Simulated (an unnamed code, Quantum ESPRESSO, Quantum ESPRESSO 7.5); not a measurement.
# 1T-ZnCl2, 1 layer: biaxial strain by an ASE script

Wanted: deformation of the bands of 1T-ZnCl2, 1 layer, driven from Python.

Main program and level: Quantum ESPRESSO 7.5; plane-wave DFT, PBE, GBRV ultrasoft pseudopotentials (geometry by the unnamed code with PAW datasets; geometry under PBE).

### Step 1. Set-up

The cell holds 3 atoms: 2 Cl and 1 Zn. Cell: a = 3.064 Å, b = 3.064 Å, c = 17.612 Å, α = 90.0°, β = 90.0°, γ = 120.0°. It derives from ZnCl2. Vacuum lies along c.

This sheet is a model structure: its symmetry is held, and its stability is not tested here.

### Step 2. Relaxation with the unnamed code

The geometry comes first, from a plane-wave PAW code, so that the later runs on this slab share one structure.

The input, input.yaml:

```yaml
crystal:
  lattice:
    - [3.064394, 0.0, 0.0]
    - [-1.532197, 2.6538430512, 0.0]
    - [0.0, 0.0, 17.6118428776]
  atoms:
    - { symbol: Cl, position: [0.6666666667, 0.3333333333, 0.4258498132] }
    - { symbol: Zn, position: [0.0, 0.0, 0.5] }
    - { symbol: Cl, position: [0.3333333333, 0.6666666667, 0.5741501868] }
kpoints:
  mp_grid: { grid: [12, 12, 1] }
hamiltonian:
  xc: pbe
scf:
  occupations: { method: fermi_dirac, width: 0.05 }
  convergence: { dr2_threshold: 1.0e-08 }
efield:
  axis: 3
  dipole_correction: true
  ramp_position: 0.97
  ramp_width: 0.04
relax:
  f_tol: 0.01
  cell: { fix: [c, alpha, beta] }
output:
  write_potential: true
  write_density: true
  volumetric_format: npy
```

Command:

```bash
$ dft run input.yaml --threads 2 --pin off --max-ram 4096MiB --backend cpu --events-out ev --progress --plain --runs-dir out
```

Numbers of over 12 decimals in the logs are rounded to 6 here.

The program printed:

```text
Warning: relax.cell: scf.convergence.dr2_threshold = 1e-8 eV is looser than the 3e-10 eV advised for a relaxation that steers and ends on the stress (1e-10 eV for each atom of the cell: 3). What an SCF threshold leaves in a stress goes as its square root, and in the free energy as the threshold itself, and one threshold admits the most on a small cell: [figures from the program's tests cut] Set scf.convergence.dr2_threshold to 3e-10 eV or tighter. The threshold is an SCF's pass mark: one that does not reach it within its budget of iterations ends unconverged, or closes short of it on a stop that the run arms, and scf.convergence.dr2_threshold's page says what that costs each kind of run
Engine: dft, aarch64-unknown-linux-gnu
Pseudopotentials: kind: paw
Pseudopotential: Cl, paw, valence charge 7, recommended cutoff 420 eV (normal), Cl.paw
Pseudopotential: Zn, paw, valence charge 12, recommended cutoff 420 eV (normal), Zn.paw
Functional definition: PBE
  parameter kappa = 0.804
  parameter beta = 0.066725
  exchange = pbe_x(kappa = kappa, mu = beta*pi^2/3)
  correlation = pbe_c(beta = beta)
Crystal: 3 atoms, lattice volume = 143.227 Å³
Basis set: ecut = 420 eV, 2795 PW (Γ), exchange–correlation on 48×48×240 points (8 copies of the dense FFT grid, shifted against one another)
Bands: 17, of which v1, the nominal top of the filled ones, is band 13 counted from 1 (12 counted from 0)
Symmetry: 6 space group operations
k-points: 19 of 144 (time reversal used)
Non-local potential: Cl, projectors of the file, l = 0: 2, l = 1: 2, l = 2: 2
Non-local potential: Zn, projectors of the file, l = 0: 2, l = 1: 2, l = 2: 3, l = 3: 1
PAW form: soft (Blöchl's): semilocal exchange-correlation on the pseudo side does not see the compensation charge
PAW one-centre angular grid: Cl, 110 points (default); XC on 64 Gauss nodes
PAW one-centre angular grid: Zn, 590 points (default); XC on 64 Gauss nodes
Initial density: superposition of atomic densities (neutral atoms: chi_scale 0, normalization atom), corrected by the library's trained network
Initial wavefunctions: pseudopotential atomic-orbital guess
Functional: x = pbe(κ = 0.804, μ = 0.219515), c = pbe(β = 0.066725)
SCF iter   1: F=—  HF=-5479.040296 eV  |F-HF|=—  |Δ(HF+E_count)|=         —  Δρ=3.46e-3  dr2=2.14e-2  ethr=1.77e-3  p=0.000 e·Å  D=8.87e-5 V/Å  ΔV_dip=-0.00 eV  dr2_dipole=5.16e-9  V_vac-E_F(+/−)=3.76/3.77 eV  ⟨swp⟩=10.3  Hψ=2582  notcnv=0
efield: sawtooth ramp at fractional position 0.9700 (set: `efield.ramp_position`, or a place that a band, a saddle search or an elastic batch's reference lends), width 0.0400; the density the first Hamiltonian is built on has a dipole p = 0.000 e·Å; the dipole correction subtracts the counter field D = 8.87e-5 V/Å, which shifts the + side's vacuum level by -0.00 eV against the − side's; the planar-averaged density in the ramp window peaks in size at 9.4e-6 e/Å³
preconditioner: auto → none  [insulator: Δε(μ)=4.676 eV  Ē_g=13.506 eV  σ=0.050 eV  W_gap=1.00  n_scr=10 (ndim 8)  ℏωp=15.8 eV  f_vac=0.660  D(μ)=0.00/eV (n_scr^D=0)  ε∞_Penn≈2.4]
SCF iter   2: F=—  HF=-5479.037534 eV  |F-HF|=—  |Δ(HF+E_count)|=   2.76e-3  Δρ=2.08e-3  dr2=1.31e-2  ethr=8.24e-5  p=0.000 e·Å  D=3.16e-5 V/Å  ΔV_dip=-0.00 eV  dr2_dipole=1.72e-9  V_vac-E_F(+/−)=4.06/4.06 eV  ⟨swp⟩=3.6  Hψ=957  notcnv=0
SCF iter   3: F=—  HF=-5479.033335 eV  |F-HF|=—  |Δ(HF+E_count)|=   4.20e-3  Δρ=5.88e-4  dr2=3.03e-4  ethr=5.05e-5  p=0.000 e·Å  D=2.16e-5 V/Å  ΔV_dip=-0.00 eV  dr2_dipole=2.67e-10  V_vac-E_F(+/−)=3.95/3.95 eV  ⟨swp⟩=2.0  Hψ=583  notcnv=0
SCF iter   4: F=—  HF=-5479.033456 eV  |F-HF|=—  |Δ(HF+E_count)|=   1.20e-4  Δρ=8.75e-5  dr2=1.72e-5  ethr=1.17e-6  p=0.000 e·Å  D=5.37e-6 V/Å  ΔV_dip=-0.00 eV  dr2_dipole=3.06e-10  V_vac-E_F(+/−)=3.98/3.98 eV  ⟨swp⟩=2.8  Hψ=669  notcnv=0
SCF iter   5: F=—  HF=-5479.033476 eV  |F-HF|=—  |Δ(HF+E_count)|=   2.03e-5  Δρ=5.78e-5  dr2=3.73e-6  ethr=6.61e-8  p=-0.000 e·Å  D=-9.85e-6 V/Å  ΔV_dip=0.00 eV  dr2_dipole=3.48e-10  V_vac-E_F(+/−)=3.99/3.99 eV  ⟨swp⟩=2.1  Hψ=562  notcnv=0
SCF iter   6: F=—  HF=-5479.033492 eV  |F-HF|=—  |Δ(HF+E_count)|=   1.61e-5  Δρ=1.01e-5  dr2=7.45e-8  ethr=1.43e-8  p=0.000 e·Å  D=5.60e-7 V/Å  ΔV_dip=-0.00 eV  dr2_dipole=3.34e-10  V_vac-E_F(+/−)=3.99/3.99 eV  ⟨swp⟩=2.2  Hψ=576  notcnv=0
SCF iter   7: F=—  HF=-5479.033492 eV  |F-HF|=—  |Δ(HF+E_count)|=   3.35e-7  Δρ=2.87e-6  dr2=1.69e-8  ethr=3.85e-11  p=-0.000 e·Å  D=-2.39e-5 V/Å  ΔV_dip=0.00 eV  dr2_dipole=3.60e-9  V_vac-E_F(+/−)=3.99/3.99 eV  ⟨swp⟩=11.1  Hψ=2718  notcnv=0
SCF iter   8: F=—  HF=-5479.033492 eV  |F-HF|=—  |Δ(HF+E_count)|=   3.07e-8  Δρ=2.24e-6  dr2=4.64e-8  ethr=3.85e-11  p=0.000 e·Å  D=3.19e-5 V/Å  ΔV_dip=-0.00 eV  dr2_dipole=1.43e-8  V_vac-E_F(+/−)=3.99/3.99 eV  ⟨swp⟩=10.6  Hψ=2524  notcnv=0  recentre
SCF iter   9: F=-5479.033492 eV  HF=-5479.033492 eV  |F-HF|=7.37e-11  |Δ(HF+E_count)|=   1.07e-8  Δρ=4.81e-7  dr2=1.95e-10  ethr=3.85e-11  p=-0.000 e·Å  D=-6.87e-6 V/Å  ΔV_dip=0.00 eV  dr2_dipole=2.32e-11  V_vac-E_F(+/−)=3.99/3.99 eV  ⟨swp⟩=7.9  Hψ=2511  notcnv=0
SCF 1 converged in 9 iterations: F = -5479.033492 eV  dr2 = 1.95e-10
  greatest PAW one-centre occupation: 0.991 electrons in one spin orbital (limit 2), on the Zn atom at site 1 (counted from 0), in its partial waves of l = 2
relax step   1: F+E_penalty+E_count = -5479.03349230 eV  Δ(F+E_penalty+E_count) = +0.000e0 eV  max|allowed force component| = 3.898e0 eV/Å  Δτ_max = 0.0000 Å  P = +14.814 GPa  Ω = 143.227 Å³  fix = [c, alpha, beta]  reactions: c +11.389 GPa  (9 SCF iters, accepted)
Crystal: 3 atoms, lattice volume = 157.515 Å³
Basis set: ecut = 420 eV, 3155 PW (Γ), exchange–correlation on 48×48×240 points (8 copies of the dense FFT grid, shifted against one another)
Initial density: handed on by an earlier stage of this run
Initial wavefunctions: those handed on with the density
iter 1 solved again at ethr=1.83e-4 eV; its pass at ethr=3.10e-3 eV (dr2=4.76e-2 eV) is discarded
SCF iter   1: F=—  HF=-5480.493722 eV  |F-HF|=—  |Δ(HF+E_count)|=         —  Δρ=4.24e-3  dr2=4.74e-2  ethr=1.83e-4  p=-0.000 e·Å  D=-5.93e-6 V/Å  ΔV_dip=0.00 eV  dr2_dipole=2.77e-11  V_vac-E_F(+/−)=4.33/4.33 eV  ⟨swp⟩=1.2  Hψ=2568  notcnv=0
[...]
relax step   9: F+E_penalty+E_count = -5481.28711431 eV  Δ(F+E_penalty+E_count) = -9.934e-5 eV  max|allowed force component| = 2.389e-4 eV/Å  Δτ_max = 0.0026 Å  P = +0.002 GPa  Ω = 197.753 Å³  energy of the carried Pulay correction = -3.358e-4 eV  fix = [c, alpha, beta]  reactions: c -0.000 GPa  (6 SCF iters, accepted)
Basis set: ecut = 420 eV, 3839 PW (Γ), exchange–correlation on 50×50×240 points (8 copies of the dense FFT grid, shifted against one another)
iter 1 solved again at ethr=1.91e-6 eV; its pass at ethr=3.10e-3 eV (dr2=4.97e-4 eV) is discarded
SCF iter   1: F=—  HF=-5481.285869 eV  |F-HF|=—  |Δ(HF+E_count)|=         —  Δρ=1.00e-4  dr2=4.95e-7  ethr=1.91e-6  p=-0.000 e·Å  D=-6.76e-6 V/Å  ΔV_dip=0.00 eV  dr2_dipole=1.21e-10  V_vac-E_F(+/−)=5.58/5.58 eV  ⟨swp⟩=3.1  Hψ=3099  notcnv=0
efield: sawtooth ramp at fractional position 0.9700 (set: `efield.ramp_position`, or a place that a band, a saddle search or an elastic batch's reference lends), width 0.0400; the density the first Hamiltonian is built on has a dipole p = -0.000 e·Å; the dipole correction subtracts the counter field D = -6.76e-6 V/Å, which shifts the + side's vacuum level by +0.00 eV against the − side's; the planar-averaged density in the ramp window peaks in size at 4.6e-6 e/Å³
eigensolver tolerance schedule: the retry pair's looser diagonalisation over-reported the residual by 1003.22 of it (diagonalisation noise at 1.63 of the residual, at the tolerance the schedule requests for it); recorded, not acted on — ethr = c·dr2/N_el stays at c = 1.0e-1
preconditioner: auto → none  [insulator: Δε(μ)=4.471 eV  Ē_g=12.219 eV  σ=0.050 eV  W_gap=1.00  n_scr=10 (ndim 8)  ℏωp=13.5 eV  f_vac=0.660  D(μ)=0.00/eV (n_scr^D=0)  ε∞_Penn≈2.2]
SCF iter   2: F=—  HF=-5481.286879 eV  |F-HF|=—  |Δ(HF+E_count)|=   1.01e-3  Δρ=5.28e-5  dr2=4.14e-7  ethr=1.91e-9  p=-0.000 e·Å  D=-1.42e-5 V/Å  ΔV_dip=0.00 eV  dr2_dipole=2.10e-10  V_vac-E_F(+/−)=5.58/5.58 eV  ⟨swp⟩=3.2  Hψ=774  notcnv=0
SCF iter   3: F=—  HF=-5481.287295 eV  |F-HF|=—  |Δ(HF+E_count)|=   4.16e-4  Δρ=1.96e-5  dr2=6.39e-8  ethr=1.59e-9  p=-0.000 e·Å  D=-1.94e-6 V/Å  ΔV_dip=0.00 eV  dr2_dipole=7.66e-10  V_vac-E_F(+/−)=5.58/5.58 eV  ⟨swp⟩=2.2  Hψ=557  notcnv=0
SCF iter   4: F=—  HF=-5481.287424 eV  |F-HF|=—  |Δ(HF+E_count)|=   1.30e-4  Δρ=2.65e-6  dr2=9.74e-9  ethr=3.85e-11  p=-0.000 e·Å  D=-1.81e-5 V/Å  ΔV_dip=0.00 eV  dr2_dipole=7.54e-10  V_vac-E_F(+/−)=5.58/5.58 eV  ⟨swp⟩=11.6  Hψ=3009  notcnv=0
iter 5 met the thresholds in force, and the SCF goes on: an eigenvalue changes by 10.40 meV, over its tolerance of 3.16 meV (output.eigenvalues, Limitations)
SCF iter   5: F=-5481.287431 eV  HF=-5481.287428 eV  |F-HF|=2.82e-6  |Δ(HF+E_count)|=   3.28e-6  Δρ=1.39e-6  dr2=1.13e-9  ethr=3.74e-11  p=-0.000 e·Å  D=-6.23e-6 V/Å  ΔV_dip=0.00 eV  dr2_dipole=1.73e-10  V_vac-E_F(+/−)=5.58/5.58 eV  ⟨swp⟩=8.2  Hψ=2441  notcnv=0
iter 6 met the thresholds in force, and the SCF goes on: an eigenvalue changes by 5.09 meV, over its tolerance of 3.16 meV (output.eigenvalues, Limitations)
SCF iter   6: F=-5481.287431 eV  HF=-5481.287430 eV  |F-HF|=9.50e-7  |Δ(HF+E_count)|=   1.87e-6  Δρ=6.54e-7  dr2=4.17e-10  ethr=4.36e-12  p=-0.000 e·Å  D=-1.26e-5 V/Å  ΔV_dip=0.00 eV  dr2_dipole=7.81e-11  V_vac-E_F(+/−)=5.58/5.58 eV  ⟨swp⟩=7.3  Hψ=2290  notcnv=0
Mixer restart at iter 6: flushing history
SCF iter   7: F=-5481.287431 eV  HF=-5481.287431 eV  |F-HF|=4.77e-9  |Δ(HF+E_count)|=   9.51e-7  Δρ=6.17e-7  dr2=3.96e-9  ethr=1.60e-12  p=-0.000 e·Å  D=-6.59e-7 V/Å  ΔV_dip=0.00 eV  dr2_dipole=1.04e-9  V_vac-E_F(+/−)=5.58/5.58 eV  ⟨swp⟩=7.6  Hψ=2400  notcnv=0
SCF 10 converged in 7 iterations: F = -5481.287431 eV  dr2 = 3.96e-9
relax step  10: F+E_penalty+E_count = -5481.28743052 eV  Δ(F+E_penalty+E_count) = -3.162e-4 eV  max|allowed force component| = 3.249e-4 eV/Å  Δτ_max = 0.0000 Å  P = +0.002 GPa  Ω = 197.753 Å³  fix = [c, alpha, beta]  reactions: c -0.001 GPa  stress off target by 3.27e-3 GPa on what of the cell is left free  SCF on the basis re-selected at this cell (its energy is not comparable with the rows above)  (7 SCF iters)
basis re-selected at this cell: Δ(F+E_penalty+E_count) = -3.162e-4 eV, ΔP = -0.000 GPa vs the last step (what re-selecting the basis moved, of the pressure what is left beyond the Pulay correction that the steps carried, after the strain that the cell walked since its last selection, with what the two solves' SCF thresholds leave and, on support functions, any second-order correction that the steps lacked; it is no measure of the basis error at this ecutwfc). The dense FFT grid was sized anew with the basis: this SCF ran on 25×25×120 points, the steps before it on 24×24×120, so part of this shift can come from that change (see relax.cell in the input reference). [rest of the remark cut]
SCF converged after 7 iterations
an eigenvalue changed by more than its tolerance at an iteration that met the thresholds in force, so the SCF went on 2 times, its first undamped step at iteration 6: the last check found none over its tolerance
Free energy (F): -5481.287431 eV
Harris-Foulkes:  -5481.287431 eV  (|F-HF|=4.77e-9)
Internal energy: -5481.287431 eV  (E = F + TS)
E sigma→0 (E₀):  -5481.287431 eV
Fermi energy:    -2.053097 eV
Dipole field:    D = -0.000044 V/Å  (p = -0.000048 e·Å, saw-weighted, corrected)
Work function:   Φ+ = 5.5779 eV   Φ− = 5.5771 eV
Levels:          The Fermi level and band energies are counted from a zero that moves with the ramp; work functions are not
--- Per-component energies (eV) ---
  E_band       = -231.885731
  E_kinetic    = 451.975473
  E_local      = -11989.322717  (includes V_loc(G=0)·N_el)
  E_nonlocal   = 676.594148
  E_hartree    = 5661.123351
  E_xc         = -349.455555
  E_vxc        = -293.530109  (∫ρ·V_xc dr)
  E_paw        = -3151.800638  (= ΣΔE_a)
  E_vpaw       = -399.848028  (= ΣTr[D̂ρ^β])
  E_aug_tail   = -0.000182  (compensation charges beyond the density's cutoff)
  E_efield     = 0.000000  (sawtooth field / dipole correction)
  E_vefield    = 0.000203  (∫n·V_field dr)
  E_ewald      = 3219.598690
  E_smearing   = -0.000000  (= −TS)
  E_closure    = -0.000000  (closes the sum)
  Σ components = -5481.287431   (vs F -5481.287431, Δ=0.00e0)
--- Forces (eV/Å), atoms counted from 1 ---
  atom   1  Cl     0.00000000    -0.00000000     0.00029335
  atom   2  Zn     0.00000000     0.00000000     0.00003389
  atom   3  Cl     0.00000000     0.00000000    -0.00032371
  max |Σ_I F_I| component: 3.54e-6 eV/Å
--- Stress (GPa, compression-positive) ---
        0.003270       0.000000       0.000000
        0.000000       0.003270       0.000000
        0.000000       0.000000      -0.000736
  P = ⅓ Tr σ = 0.0019 GPa (0.019 kbar)
--- Band table (eV; the first three rows and the last of 19) ---
  k-point 0: bands = [... 9 lower, -4.7803, -4.7803, -4.3736, -4.3736, 0.1064, 2.1713, 3.2408, 3.2958]
  k-point 1: bands = [... 9 lower, -4.9951, -4.8772, -4.5469, -4.3646, 0.3298, 2.4529, 3.2852, 3.3884]
  k-point 2: bands = [... 9 lower, -5.1095, -4.9833, -4.9227, -4.3668, 0.7603, 2.9197, 3.4429, 3.6775]
  k-point 18: bands = [... 9 lower, -6.7707, -6.4218, -4.7533, -4.7533, 1.0432, 4.5790, 4.5791, 5.9540]
--- Relaxed structure (8 steps of the walk, 8 accepted, 2 SCFs on fresh bases) ---
  F+E_penalty+E_count = -5481.28743052 eV   max|allowed force component| = 3.249e-4 eV/Å   (the final SCF, on the basis selected at the relaxed cell)
  cell:  # Å, volume = 197.7527 Å³
    - [3.600754, 0, 0]
    - [-1.800377, 3.118345, 0]
    - [0, 0, 17.6118428776]
  atoms:
    - { symbol: Cl, position: [0.666667, 0.333333, 0.422323] }
    - { symbol: Zn, position: [0, 0, 0.499999] }
    - { symbol: Cl, position: [0.333333, 0.666667, 0.577677] }
```

Run time: 29 s. Hardware: 2 threads of Arm Neoverse V2, shared host; peak memory 0.4 GiB.

Relaxation path:

```csv
step,energy less that of the first step (eV),largest force component (eV/Å),pressure (GPa),volume (Å³)
1,0.0000,3.8977,14.81,143.23
2,-1.4490,1.5612,6.81,157.51
3,-2.0145,0.5843,2.88,172.68
4,-2.2077,0.2025,0.77,188.33
5,-2.2245,0.0249,0.08,193.66
6,-2.2247,0.0018,-0.01,194.44
7*,-2.2511,0.0065,0.18,194.44
8,-2.2535,0.0015,0.05,196.95
9,-2.2536,0.0002,0.00,197.75
10*,-2.2539,0.0003,0.00,197.75
```

Relaxation steps marked * repeat the geometry before them on a plane-wave basis chosen anew for their cell, so energy and pressure can jump there.

Forces are held to the 6 operations that the run works with; a distortion that breaks them can't arise in this run.

```csv
cell as run,before,after,change
a (Å),3.064,3.601,+17.5 %
b (Å),3.064,3.601,+17.5 %
```

The atoms that moved most (Å, along periodic axes as changes of fractional coordinates times the final cell, across vacuum about the mean position):

```csv
atom,dx,dy,dz,length
Cl3,0.000,0.000,0.062,0.062
Cl1,0.000,0.000,-0.062,0.062
```

The relaxed structure:

```cif
data_structure
_symmetry_space_group_name_H-M 'P 1'
_symmetry_Int_Tables_number 1
_cell_length_a 3.6008
_cell_length_b 3.6008
_cell_length_c 17.6118
_cell_angle_alpha 90.000
_cell_angle_beta 90.000
_cell_angle_gamma 120.000
_cell_volume 197.75
loop_
_atom_site_label
_atom_site_type_symbol
_atom_site_fract_x
_atom_site_fract_y
_atom_site_fract_z
_atom_site_occupancy
Cl1 Cl 0.66667 0.33333 0.42232 1
Zn2 Zn 0.00000 0.00000 0.50000 1
Cl3 Cl 0.33333 0.66667 0.57768 1
```

This step gave:

| Quantity | Value |
| --- | --- |
| free energy | -5481.2874 eV |
| Fermi energy | -2.053 eV |
| gap by band count | 4.471 eV |
| symmetry operations | 6 |
| dipole along the normal | -4.84e-5 e·Å |
| vacuum level at the upper face over a Fermi level inside the gap | 5.578 eV |
| vacuum level at the lower face over a Fermi level inside the gap | 5.577 eV |

[end of part 1 of 2]

[Logs are printed without paths, hosts, clocks, repeated set-up lines and the standing remarks that a program may print on its own settings, such as how far it seeks lower states.]

[Hosts, paths, dates, database ids (printed as entryN), source tags and the programs' standing remarks are cut or masked in the printed files.]

[Maps of the electrostatic potential energy from the unnamed code leave out the sawtooth potential of an applied field or a dipole correction, so their vacuum need not be flat; planar profiles and work functions include it.]
